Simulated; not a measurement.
# From LDA to G0W0: ZrSe2/ZrSe2 (1T multilayer)

Wanted: the fundamental gap of ZrSe2/ZrSe2 (1T multilayer) with a many-body correction, and what it costs.

Program: an electronic-structure code. Level of theory: LDA, then G0W0 on it, plane waves, PAW. Results are calculated unless marked as measured.

Most raw output is cut from this account.

**1. Starting point**

The cell holds 6 atoms: 2 Zr and 4 Se. Cell: a = 3.790 Å, b = 3.790 Å, c = 46.000 Å, α = 90.0°, β = 90.0°, γ = 120.0°. Regions: layer 1 (ZrSe2), 3 atoms (1 Zr and 2 Se); layer 2 (ZrSe2), 3 atoms (1 Zr and 2 Se). Vacuum lies along c.

As a file:

```cif
data_structure
_symmetry_space_group_name_H-M 'P 1'
_symmetry_Int_Tables_number 1
_cell_length_a 3.7900
_cell_length_b 3.7900
_cell_length_c 46.0000
_cell_angle_alpha 90.000
_cell_angle_beta 90.000
_cell_angle_gamma 120.000
_cell_volume 572.23
loop_
_atom_site_label
_atom_site_type_symbol
_atom_site_fract_x
_atom_site_fract_y
_atom_site_fract_z
_atom_site_occupancy
Zr1 Zr 0.00000 0.00000 0.43196 1
Se2 Se 0.33333 0.66667 0.46630 1
Se3 Se 0.66667 0.33333 0.39761 1
Zr4 Zr 0.00000 0.00000 0.56804 1
Se5 Se 0.33333 0.66667 0.60239 1
Se6 Se 0.66667 0.33333 0.53370 1
```

The start is a generated structure, not a measured one. The default PAW set here is soft_2. Its files were made with PBE. The Coulomb interaction is cut off across the vacuum.

**2. Relaxing the structure**

Gaps follow bond lengths, so the structure is brought to rest first.

This step: DFT, LDA, plane waves, PAW.

Input file input.yaml:

```yaml
crystal:
  lattice:
    - [3.79, 0.0, 0.0]
    - [-1.895, 3.2822362803, 0.0]
    - [0.0, 0.0, 46.0]
  atoms:
    - { symbol: Zr, position: [0.0, 0.0, 0.4319565218] }
    - { symbol: Se, position: [0.3333333333, 0.6666666667, 0.4663043478] }
    - { symbol: Se, position: [0.6666666667, 0.3333333333, 0.3976086956] }
    - { symbol: Zr, position: [0.0, 0.0, 0.5680434782] }
    - { symbol: Se, position: [0.3333333333, 0.6666666667, 0.6023913044] }
    - { symbol: Se, position: [0.6666666667, 0.3333333333, 0.5336956522] }
  periodic: [true, true, false]
kpoints:
  mp_grid: { grid: [6, 6, 1] }
hamiltonian:
  xc: lda
scf:
  occupations: { method: fermi_dirac, width: 0.02 }
relax:
  f_tol: 0.01
  max_steps: 100
  cell: {}
output:
  write_density: true
  write_potential: true
  elf: true
  volumetric_format: npy
```

Launch:

```sh
$ dft run input.yaml --threads 4 --pin off --max-ram 17510MiB --backend cpu --events-out ev --progress --plain --runs-dir out
```

Wall time 24 s (4 threads of Arm Neoverse V1, shared host); peak memory 1.1 GiB; 94 s of CPU time.

Step by step:

```csv
step,energy less that of the first step (eV),largest force component (eV/Å),volume (Å³)
1,0.0000,0.4967,572.23
2,0.0162,0.8793,547.32
3,-0.1135,0.1276,548.77
4,-0.1201,0.0112,549.35
5,-0.1204,0.0226,549.11
6,-0.1205,0.0009,549.06
7*,-0.1195,0.0008,549.06
```

Relaxation steps marked * repeat the geometry before them on a plane-wave basis chosen anew for their cell, so energy and pressure can jump there. Relaxation step 2 was tried and not accepted.

Forces are held to the 12 operations that the run works with; a distortion that breaks them can't arise in this run.

```csv
cell as run,before,after,change
a (Å),3.790,3.712,-2.0 %
b (Å),3.790,3.712,-2.0 %
```

The atoms that moved most (Å, along periodic axes as changes of fractional coordinates times the final cell, across vacuum about the mean position):

```csv
atom,dx,dy,dz,length
Se3,0.000,0.000,0.170,0.170
Se5,0.000,0.000,-0.170,0.170
Zr4,0.000,0.000,-0.155,0.155
Zr1,0.000,0.000,0.155,0.155
Se2,0.000,0.000,0.147,0.147
Se6,0.000,0.000,-0.147,0.147
```

The relaxed structure:

```xyz
6
Lattice="3.7125 0.0000 0.0000 -1.8562 3.2151 0.0000 0.0000 0.0000 46.0000" Properties=species:S:1:pos:R:3
Zr    0.0000    0.0000   20.0247
Se    0.0000    2.1434   21.5971
Se    1.8562    1.0717   18.4600
Zr    0.0000    0.0000   25.9753
Se    0.0000    2.1434   27.5400
Se    1.8562    1.0717   24.4029
```

**3. Bands along the symmetry lines**

The cheap functional maps the bands first; the places of the edges decide which points the dearer methods must see.

The cell differs from the one that the last finished run ended in (c 46.000 → 41.400 Å).

Input file input.yaml:

```yaml
crystal:
  lattice:
    - [3.7124920231, 0.0, 0.0]
    - [-1.8562460115, 3.2151124033, 0.0]
    - [0.0, 0.0, 41.4]
  atoms:
    - { symbol: Zr, position: [0.0, 0.0, 0.4281324749] }
    - { symbol: Se, position: [0.3333333333, 0.6666666667, 0.4661134961] }
    - { symbol: Se, position: [0.6666666667, 0.3333333333, 0.3903370596] }
    - { symbol: Zr, position: [0.0, 0.0, 0.5718675251] }
    - { symbol: Se, position: [0.3333333333, 0.6666666667, 0.6096629404] }
    - { symbol: Se, position: [0.6666666667, 0.3333333333, 0.5338865039] }
  periodic: [true, true, false]
kpoints:
  mp_grid: { grid: [6, 6, 1] }
  band_path:
    path:
      - [0, 0, 0]
      - [0.5, 0, 0]
      - [0.3333333333333, 0.3333333333333, 0]
      - [0, 0, 0]
    npoints: 10
hamiltonian:
  xc: lda
scf:
  occupations: { method: fermi_dirac, width: 0.02 }
  n_extra_bands: 6
output:
  eigenvalues: true
  forces: true
  stress: true
  write_density: true
  write_potential: true
  elf: true
  volumetric_format: npy
```

Wall time 7.8 s (4 threads); peak memory 1 GiB.

Numbers from this step:

```
filled bands                    : 44
gap                             : 0.1689 eV
valence top at                  : Γ
conduction bottom at            : M
least direct gap                : 0.9541 eV
cell height                     : 41.4 Å
thickness between outer atoms   : 9.080 Å
ionisation potential (top face) : 5.638 eV
electron affinity (top face)    : 5.469 eV
```

The gap is indirect, with the least direct gap 0.79 eV higher.

Electronic bands along the path, in eV, zero at the top of the highest nominally filled band:

```csv
point,band 41,band 42,band 43,band 44,band 45,band 46,band 47,band 48
Γ,-0.15,-0.15,0.00,0.00,0.95,0.95,0.98,0.98
halfway,-1.20,-1.19,-1.01,-0.70,0.62,0.68,2.13,2.20
M,-2.06,-1.30,-1.29,-1.03,0.17,0.30,2.61,2.62
halfway,-2.44,-2.11,-1.86,-1.56,0.97,1.20,2.53,2.56
K,-2.41,-2.21,-2.21,-1.96,1.77,1.80,2.19,2.19
halfway,-1.94,-1.91,-1.05,-0.89,1.17,1.30,1.62,1.83
Γ,-0.15,-0.15,0.00,0.00,0.95,0.95,0.98,0.98
```

Valence density in the ca plane at fractional y = 0.000, with atoms of Zr within 0.2 Å of it. It is the smooth field of the valence electrons, not physical close to the nuclei.

Ten steps, logarithmic in the rise over the least value, from '0' (0.0 e/Å³) to '9' (3.9 e/Å³), each cell a mean:
```
00000000000000000011237999853211001123589997
00000000000000000112335788743321111233478875
00000000000000000123444555444332112334445554
00000000000000001234444333444443223444443334
00000000000000001234554333445543223455443334
00000000000000001234554333445443223455443334
00000000000000000133444444444432112344444444
00000000000000000123344677643322112233467764
00000000000000000012236999853221001223589996
00000000000000000011237999963211001123699997
```
Columns run along c (16.0 Å, from fractional 0.22 to 0.60 of the cell), rows up along a (3.7 Å). Atoms in or near the plane, at fractional coordinates: Zr at (0.43, 0.00), Zr at (0.57, 0.00).

Electrostatic potential energy in the ca plane at fractional y = 0.000, with atoms of Zr within 0.2 Å of it. With pseudopotentials it is smooth inside the atoms' cores, unlike the true potential.

Ten even steps from '0' (-70 eV) to '9' (0 eV), each cell a mean:
```
99999999999999999999985100278999999998720015
99999999999999999999987423589999999999853247
99999999999999999999998777889999999999887778
99999999999999999999999988999999999999998899
99999999999999999999889999998899999988999999
99999999999999999999889999998899999988999999
99999999999999999999998888899999999999988888
99999999999999999999998655789999999999875568
99999999999999999999986200479999999998740026
99999999999999999999985000168999999998610005
```
Columns run along c (16.0 Å, from fractional 0.22 to 0.60 of the cell; values clipped at the 3rd and 97th percentile), rows up along a (3.7 Å). Atoms in or near the plane, at fractional coordinates: Zr at (0.43, 0.00), Zr at (0.57, 0.00).

**4. G0W0 on the 6×6×1 mesh**

Now the one-shot GW correction: screening in the RPA, then the self-energy of the levels asked for.

This step: G0W0 on LDA, plane waves, PAW.

input.yaml, the sections that differ from step 3:

```yaml
kpoints:
  mp_grid: { grid: [6, 6, 1] }
scf:
  occupations: { method: fixed }
  convergence: { dr2_threshold: 1.0e-10 }
gw:
  n_empty_bands: 588
  ecut_chi: 65.0
  qp_bands: [v2, c2]
  qp_kpoints: band_edges
  screening: { model: contour_deformation }
# crystal, hamiltonian: as in step 3
# output: removed
```

Run time: 7.9 min. Hardware: 4 threads; peak memory 4.8 GiB; 31 min of CPU time.

Numbers from this step:

| Quantity | Value |
| --- | --- |
| bands summed | 632 |
| plane waves in the screening matrix | 625 |
| q-points in the mesh | 36 |
| G0W0 gap on the mesh | 0.7732 eV |
| k of the valence top | 0, 0, 0 |
| k of the conduction bottom | 0, -0.5, 0 |
| starting gap on the mesh | 0.1683 eV |
| Z at the valence top | 0.7094 |
| Z at the conduction bottom | 0.7016 |
| least direct G0W0 gap on the computed points | 1.695 eV |

The gap on the mesh goes from 0.17 eV to 0.77 eV, a correction of +0.60 eV. Between the two edge states, bare exchange in place of the xc potential would open the gap by 6.01 eV, and correlation takes back 5.41 eV.

Limits: finite bands, cutoff and mesh; coarse mesh for a sheet; no spin-orbit coupling. v1 is the top filled band, c1 the lowest empty one. Levels before and after the correction, in eV, zero at the valence-band top of each column:

```csv
,conduction bottom,valence top
Kohn-Sham,0.17,0.00
G0W0,0.77,0.00
```

```csv
,level,occupation,energy (eV)
Kohn-Sham,Γ v2-v1,2,0.000
Kohn-Sham,Γ c1-c2,0,0.953
Kohn-Sham,(0 -0.5 0) v2,2,-1.286
Kohn-Sham,(0 -0.5 0) v1,2,-1.033
Kohn-Sham,(0 -0.5 0) c1,0,0.168
Kohn-Sham,(0 -0.5 0) c2,0,0.301
G0W0,Γ v2-v1,2,0.000
G0W0,Γ c1-c2,0,1.695
G0W0,(0 -0.5 0) v2,2,-1.385
G0W0,(0 -0.5 0) v1,2,-1.140
G0W0,(0 -0.5 0) c1,0,0.773
G0W0,(0 -0.5 0) c2,0,0.922
```

How the two edges are built up, in eV (the quasiparticle level is the starting level plus Σx plus Σc less Vxc):

```csv
run,edge,start,Σx,Σc,Vxc,Z,QP
G0W0,valence top,-5.64,-17.57,1.39,-16.19,0.71,-5.63
G0W0,conduction bottom,-5.47,-10.30,-4.02,-14.92,0.70,-4.86
```

**5. What spin-orbit coupling does to the gap**

The many-body steps leave out spin-orbit coupling, so its effect is taken from a two-component run, with twice the bands.

This step: DFT, LDA with spin-orbit coupling, plane waves, PAW.

input.yaml, the sections that differ from step 4:

```yaml
kpoints:
  mp_grid: { grid: [6, 6, 1] }
  band_path:
    path: [[0.0, 0.0, 0.0], [0.5, 0.0, 0.0], [0.3333333333, 0.3333333333, 0.0]]
    npoints: 1
scf:
  occupations: { method: fermi_dirac, width: 0.02 }
  n_extra_bands: 12
magnetization:
  noncollinear: true
  spin_orbit: true
output:
  eigenvalues: true
  forces: true
  stress: true
# crystal, hamiltonian: as in step 4
# gw: removed
```

It took 42 s on 4 threads; peak memory 3 GiB.

This step gave:

```
gap                             : 0.01564 eV
valence top at                  : Γ
conduction bottom at            : M
least direct gap                : 0.7982 eV
cell height                     : 41.4 Å
thickness between outer atoms   : 9.080 Å
ionisation potential (top face) : 5.479 eV
electron affinity (top face)    : 5.464 eV
```

The gap by band count is 0.02 eV. The coupling has all but closed it or inverted the bands, so the difference from LDA may be no measure of the shift.

With spin-orbit coupling the LDA gap goes from 0.169 eV to 0.016 eV, a change of −0.153 eV, read at the same corners and edge points and on the mesh. Added to the G0W0 gap, 0.773 eV, it gives 0.620 eV.

**6. Summary of results**

```
LDA gap                    : 0.17 eV, indirect
G0W0 gap on the mesh       : 0.77 eV, from k = Γ to k = (0.000, -0.500, 0.000)
with the spin-orbit change : 0.62 eV
GW settings                : 6×6×1 mesh, 588 empty bands, screening to 65 eV
known limits               : not at the basis limit; coarse mesh for a sheet
```

What this shows: The correction moves the gap on the mesh from 0.17 eV to 0.77 eV (+0.60 eV): the valence edge shifts by +0.005 eV and the conduction edge by +0.61 eV on the run's own scale; in a sheet such absolute shifts are far from their band limit. Z is 0.71 and 0.70 at the edges, as usual for well-defined quasiparticles. The GW step took 7.9 min, about 61 times the 7.8 s of the LDA step. The run is at finite bands, cutoff and mesh; with a second rung (286 bands and 36 eV gave 0.68 eV, 632 bands and 65 eV 0.77 eV), a line in one over the bands estimates the limit at 0.85 eV on this mesh. The mesh in the plane is coarse for a sheet; gap and any exciton binding can still move on denser ones.

[Paths, hosts, dates, memory and timing lines, banners, echoed tables and standing remarks are left out of the program output.]

[Logs are printed without paths, hosts, clocks, repeated set-up lines and the standing remarks that a program may print on its own settings, such as how far it seeks lower states.]

[Runs of the session that timed out or met a known fault of the program may be left out.]

[Cells called generated may have been cut or substituted from an entry of the Crystallography Open Database or the Materials Project.]

[Hosts, paths, dates, database ids (printed as entryN), source tags and the programs' standing remarks are cut or masked in the printed files.]
